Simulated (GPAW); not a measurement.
# 1T-PtSeTe monolayer: work function by functional and basis, part 2 of 2

Aim: the work function of both faces of 1T-PtSeTe monolayer, and its spread over functionals and bases. Where a layer proves gapped, the work function hangs on where the smearing puts the Fermi level, and the band edges take its place.

GPAW 26.7.0; GPAW, PAW setups; layer in a repeated cell with vacuum, relaxation of atoms and in-plane cell (the session's first sound run).

So far, upper work function (eV): step 3 (the slab's potential, PBE, GPAW) 5.15; step 4 (RPBE) 5.06; step 5 (LDA) 5.42; step 6 (revPBE) 5.05; step 7 (GPAW, PAW setups) 5.40.

### Step 8. Self-consistent run: xc = "vdW-DF2"

The same geometry under vdW-DF2, to see how far the functional moves the levels against the vacuum (the van der Waals functionals take revPBE setups).

Contents of run.py:

```python
import json
import numpy as np
from ase import Atoms
from gpaw import GPAW, PW

slab = Atoms(
    ['Te', 'Pt', 'Se'],
    positions=[
        [1.94386, 1.12229, 8.00000],
        [-0.00000, -0.00000, 9.40123],
        [-0.00000, 2.24458, 10.69668]],
    cell=[[3.88772, 0.0, 0.0], [-1.94386, 3.36687, 0.0], [0.0, 0.0, 18.6967]],
    pbc=[True, True, False])

slab.calc = GPAW(mode=PW(400), xc='vdW-DF2', kpts={'size': (9, 9, 1), 'gamma': True},
                 occupations={'name': 'fermi-dirac', 'width': 0.05}, nbands='160%',
                 convergence={'density': 1e-05}, maxiter=200,
                 poissonsolver={'dipolelayer': 'xy'},
                 symmetry={'tolerance': 1e-3}, txt='slab.txt')
result = {}
energy = slab.get_potential_energy()
fermi = slab.calc.get_fermi_level()
v = slab.calc.get_electrostatic_potential().mean((0, 1)) - fermi
n = slab.calc.get_pseudo_density().mean((0, 1))
L = slab.cell[2, 2]
z = np.arange(len(v)) * L / len(v)
low, high = slab.positions[:, 2].min(), slab.positions[:, 2].max()
below, above = np.interp([low - 5.8, high + 5.8], z, v)
slopes = [np.interp(x, z, np.gradient(v, z)) for x in (low - 5.8, high + 5.8)]
eps = np.array([[slab.calc.get_eigenvalues(k, s) for k in range(len(slab.calc.get_ibz_k_points()))]
                for s in range(slab.calc.get_number_of_spins())]) - fermi
top, bottom = eps[eps < 0].max(), eps[eps > 0].min()
dipole = slab.get_dipole_moment()[2]
print(f'energy {energy:.4f} eV, Fermi level {fermi:.4f} eV, dipole {dipole:.5f} e A')
print(f'potential 5.8 A off the faces, from the Fermi level: lower {below:.4f} eV, upper {above:.4f} eV')
print(f'slope of the potential there: lower {slopes[0]:.5f}, upper {slopes[1]:.5f} eV/A')
print(f'nearest levels on the mesh: {top:.4f} and {bottom:.4f} eV')
print('magnetic moment', round(slab.get_magnetic_moment(), 3))
result.update(energy=energy, fermi=fermi, dipole=dipole, below=below, above=above, slopes=slopes, edges=[top, bottom],
              z=z.tolist(), v=v.tolist(), n=n.tolist(), positions=slab.positions.tolist(),
              forces=slab.get_forces(apply_constraint=False).tolist(), moments=slab.get_magnetic_moments().tolist())
json.dump(result, open('result.json', 'w'))
```

Command:

```
$ OMP_NUM_THREADS=1 OPENBLAS_NUM_THREADS=1 python run.py
```

The job ended after 41 s (1 thread of Arm Neoverse V1, shared host; peak memory 0.35 GiB).

Numbers from this step:

- dipole along the normal: -0.05885 e·Å
- levels nearest the Fermi level on the mesh: -0.4572, 0.4903 eV from the Fermi level
- upper work function: 5.562 eV
- lower work function: 4.752 eV
- upper ionisation energy: 6.020 eV

The highest filled level lies 0.457 eV under the Fermi level, so the ionisation energy from the upper face is 5.562 + 0.457 = 6.020 eV, against 5.643 eV in the base run.

### Step 9. Real-space grid: mode = "fd"

A real-space grid is a second complete basis, so it checks the plane-wave result.

Changes to run.py since step 8:

```diff
@@ -3,3 +3,3 @@
 from ase import Atoms
-from gpaw import GPAW, PW
+from gpaw import GPAW
 
@@ -14,3 +14,3 @@
 
-slab.calc = GPAW(mode=PW(400), xc='vdW-DF2', kpts={'size': (9, 9, 1), 'gamma': True},
+slab.calc = GPAW(mode='fd', h=0.18, xc='PBE', kpts={'size': (9, 9, 1), 'gamma': True},
                  occupations={'name': 'fermi-dirac', 'width': 0.05}, nbands='160%',
```

Wall time 97 s (1 thread); peak memory 0.5 GiB.

This step gave:

```yaml
dipole_along_the_normal: -0.05635 e·Å
levels_nearest_the_fermi_level_on_the_mesh: -0.4893, 0.5221 eV from the Fermi level
upper_work_function: 5.153 eV
lower_work_function: 4.375 eV
upper_ionisation_energy: 5.642 eV
```

Electrostatic potential energy of an electron (without an applied field's), less the Fermi level, planar mean against z:

| z (Å) | electrostatic potential energy of an electron (without an applied field's), less the Fermi level, planar mean (eV) |
| --- | --- |
| 0.0 | 4.76 |
| 0.5 | 4.37 |
| 1.0 | 4.37 |
| 1.5 | 4.37 |
| 2.0 | 4.37 |
| 2.5 | 4.37 |
| 3.0 | 4.37 |
| 3.5 | 4.37 |
| 4.0 | 4.37 |
| 4.5 | 4.37 |
| 5.0 | 4.36 |
| 5.5 | 4.31 |
| 6.0 | 4.13 |
| 6.5 | 3.45 |
| 7.0 | 0.906 |
| 7.5 | -7.40 |
| 8.0 | -17.3 |
| 8.5 | -9.94 |
| 9.0 | -9.81 |
| 9.5 | -13.0 |
| 10.0 | -7.22 |
| 10.5 | -12.4 |
| 11.0 | -8.33 |
| 11.5 | 1.45 |
| 12.0 | 4.27 |
| 12.5 | 4.94 |
| 13.0 | 5.10 |
| 13.5 | 5.14 |
| 14.0 | 5.15 |
| 14.5 | 5.15 |
| 15.0 | 5.15 |
| 15.5 | 5.15 |
| 16.0 | 5.15 |
| 16.5 | 5.15 |
| 17.0 | 5.15 |
| 17.5 | 5.15 |
| 18.0 | 5.15 |
| 18.5 | 5.15 |

The highest filled level lies 0.489 eV under the Fermi level, so the ionisation energy from the upper face is 5.153 + 0.489 = 5.642 eV, against 5.643 eV in the base run.

### Step 10. Atomic orbitals: mode = "lcao"

Atom-centred orbitals end a few angstrom from the surface, which tests how much the density's tail matters.

Changes to run.py since step 9:

```diff
@@ -14,4 +14,4 @@
 
-slab.calc = GPAW(mode='fd', h=0.18, xc='PBE', kpts={'size': (9, 9, 1), 'gamma': True},
-                 occupations={'name': 'fermi-dirac', 'width': 0.05}, nbands='160%',
+slab.calc = GPAW(mode='lcao', basis='dzp', h=0.18, xc='PBE', kpts={'size': (9, 9, 1), 'gamma': True},
+                 occupations={'name': 'fermi-dirac', 'width': 0.05}, nbands='120%',
                  convergence={'density': 1e-05}, maxiter=200,
```

It took 48 s on 1 thread; peak memory 0.31 GiB.

Numbers from this step:

```yaml
dipole_along_the_normal: -0.06695 e·Å
levels_nearest_the_fermi_level_on_the_mesh: -0.5061, 0.5362 eV from the Fermi level
upper_work_function: 5.112 eV
lower_work_function: 4.187 eV
upper_ionisation_energy: 5.618 eV
```

Electrostatic potential energy of an electron (without an applied field's), less the Fermi level, planar mean against z:

z (Å), electrostatic potential energy of an electron (without an applied field's), less the Fermi level, planar mean (eV) and a bar from the least value:
```
      0.0        4.6 #############################
      0.5        4.2 #############################
      1.0        4.2 #############################
      1.5        4.2 #############################
      2.0        4.2 #############################
      2.5        4.2 #############################
      3.0        4.2 #############################
      3.5        4.2 #############################
      4.0        4.2 #############################
      4.5        4.2 #############################
      5.0        4.2 #############################
      5.5        4.2 #############################
      6.0        4.0 #############################
      6.5        3.4 ############################
      7.0        0.9 ########################
      7.5       -7.5 #############
      8.0      -17.4 
      8.5      -10.2 ##########
      9.0      -10.1 ##########
      9.5      -13.2 ######
     10.0       -7.3 #############
     10.5      -12.4 #######
     11.0       -8.3 ############
     11.5        1.5 #########################
     12.0        4.3 #############################
     12.5        5.0 ##############################
     13.0        5.1 ##############################
     13.5        5.1 ##############################
     14.0        5.1 ##############################
     14.5        5.1 ##############################
     15.0        5.1 ##############################
     15.5        5.1 ##############################
     16.0        5.1 ##############################
     16.5        5.1 ##############################
     17.0        5.1 ##############################
     17.5        5.1 ##############################
     18.0        5.1 ##############################
     18.5        5.1 ##############################
```

The highest filled level lies 0.506 eV under the Fermi level, so the ionisation energy from the upper face is 5.112 + 0.506 = 5.618 eV, against 5.643 eV in the base run.

### Step 11. The ladder

Times are for 1 thread of Arm Neoverse V1, shared host. Results by setting:

| no. | run | upper ionisation energy (eV) | time | memory (GiB) |
| --- | --- | --- | --- | --- |
| 1 | pw | 5.643 | 32 s | 0.2 |
| 2 | RPBE | 5.560 | 34 s | 0.2 |
| 3 | LDA | 5.882 | 30 s | 0.2 |
| 4 | revPBE | 5.553 | 33 s | 0.2 |
| 5 | optPBE vdW | 5.869 | 43 s | 0.35 |
| 6 | vdW DF2 | 6.020 | 41 s | 0.35 |
| 7 | fd | 5.642 | 97 s | 0.5 |
| 8 | lcao | 5.618 | 48 s | 0.31 |

### Step 12. Side by side

Results and costs are gathered.

This step: comparison of work functions, dipole and cost (GPAW 26.7.0).

Ladder, by row:

| step | code | work function, upper (eV) | work function, lower (eV) | dipole (e Å) | wall time (s) | peak memory (GiB) | threads |
| --- | --- | --- | --- | --- | --- | --- | --- |
| pw | GPAW | 5.153 | 4.373 | -0.05668 | 32.36 | 0.2 | 1 |
| RPBE | GPAW | 5.056 | 4.263 | -0.05756 | 34.23 | 0.2 | 1 |
| LDA | GPAW | 5.415 | 4.645 | -0.05594 | 29.93 | 0.2 | 1 |
| revPBE | GPAW | 5.05 | 4.263 | -0.05716 | 33.05 | 0.2 | 1 |
| optPBE-vdW | GPAW | 5.401 | 4.604 | -0.05787 | 42.51 | 0.35 | 1 |
| vdW-DF2 | GPAW | 5.562 | 4.752 | -0.05885 | 41.3 | 0.35 | 1 |
| fd | GPAW | 5.153 | 4.375 | -0.05635 | 97.36 | 0.5 | 1 |
| lcao | GPAW | 5.112 | 4.187 | -0.06695 | 47.68 | 0.31 | 1 |

### Step 13. A changed run

One more run, with changed settings.

This step: GPAW, PAW setups; slab in vacuum (GPAW 26.7.0).

Changes to run.py since step 10:

```diff
@@ -3,3 +3,3 @@
 from ase import Atoms
-from gpaw import GPAW
+from gpaw import GPAW, PW
 
@@ -14,5 +14,5 @@
 
-slab.calc = GPAW(mode='lcao', basis='dzp', h=0.18, xc='PBE', kpts={'size': (9, 9, 1), 'gamma': True},
-                 occupations={'name': 'fermi-dirac', 'width': 0.05}, nbands='120%',
-                 convergence={'density': 1e-05}, maxiter=200,
+slab.calc = GPAW(mode=PW(400), xc='PBE', kpts={'size': (1, 1, 1), 'gamma': True},
+                 occupations={'name': 'fermi-dirac', 'width': 0.05}, nbands='160%',
+                 convergence={'density': 1e-05}, maxiter=75,
                  poissonsolver={'dipolelayer': 'xy'},
```

Elapsed: 4.8 s, on 1 thread; peak memory 0.17 GiB.

The run finished. A setting was moved off its sound value on purpose, so it serves as a test and not as the result.

The fault put into the input: one k-point (kpts = [1, 1]).

The two runs compared:

| quantity | this run | sound run | difference |
| --- | --- | --- | --- |
| dipole along the normal (e·Å) | -0.076747 | -0.056684 | -0.0201 |
| upper work function (eV) | 5.6747 | 5.1531 | 0.522 |
| lower work function (eV) | 4.6168 | 4.3727 | 0.244 |
| upper ionisation energy (eV) | 6.8545 | 5.6428 | 1.21 |

One result that differs is the dipole along the normal, -0.0767 e·Å against -0.0567 e·Å.

### Step 14. What came out

| Quantity | Value |
| --- | --- |
| work function, upper and lower face (Fermi level placed in the gap by the smearing) | 5.153 and 4.373 eV |
| ionisation energy from the upper face (highest filled level on the mesh) | 5.64 eV |
| electron affinity from the upper face (lowest empty Kohn-Sham level on the mesh) | 4.63 eV |
| dipole along the normal | -0.0567 e Å |

With plane waves and PBE the ionisation energy from the upper face is 5.64 eV and the Kohn-Sham electron affinity 4.63 eV. The two faces differ by 0.78 eV, the step that the slab's dipole makes (e p/(ε0 A) gives 0.78 eV), so the dipole layer is needed. The levels nearest the Fermi level on the mesh lie 1.01 eV apart, so the slab is gapped there: the smearing puts the Fermi level inside the gap, and from either face the ionisation energy is the work function plus 0.49 eV. Both are Kohn-Sham levels on the mesh, and semilocal gaps are too small, so the affinity tends to come out too large and the ionisation energy too small. Work functions of a gapped slab move with the place of the Fermi level in the gap; over the runs without a planted fault the highest filled level on the mesh lies 5.55 (revPBE) to 6.02 eV (vdW-DF2) under the upper vacuum level. With elements this heavy, spin-orbit coupling can move band edges by tenths of an eV. The relaxation of atoms and cell ran in a fully periodic cell without the dipole layer, so the atoms of this polar layer felt a small spurious field. The layer's cell and atoms come from the relaxation; spin-orbit coupling and temperature are left out.

[Logs are printed without paths, hosts, clocks, repeated set-up lines and the standing remarks that a program may print on its own settings, such as how far it seeks lower states.]

[Hosts, paths, dates, database ids (printed as entryN), source tags and the programs' standing remarks are cut or masked in the printed files.]
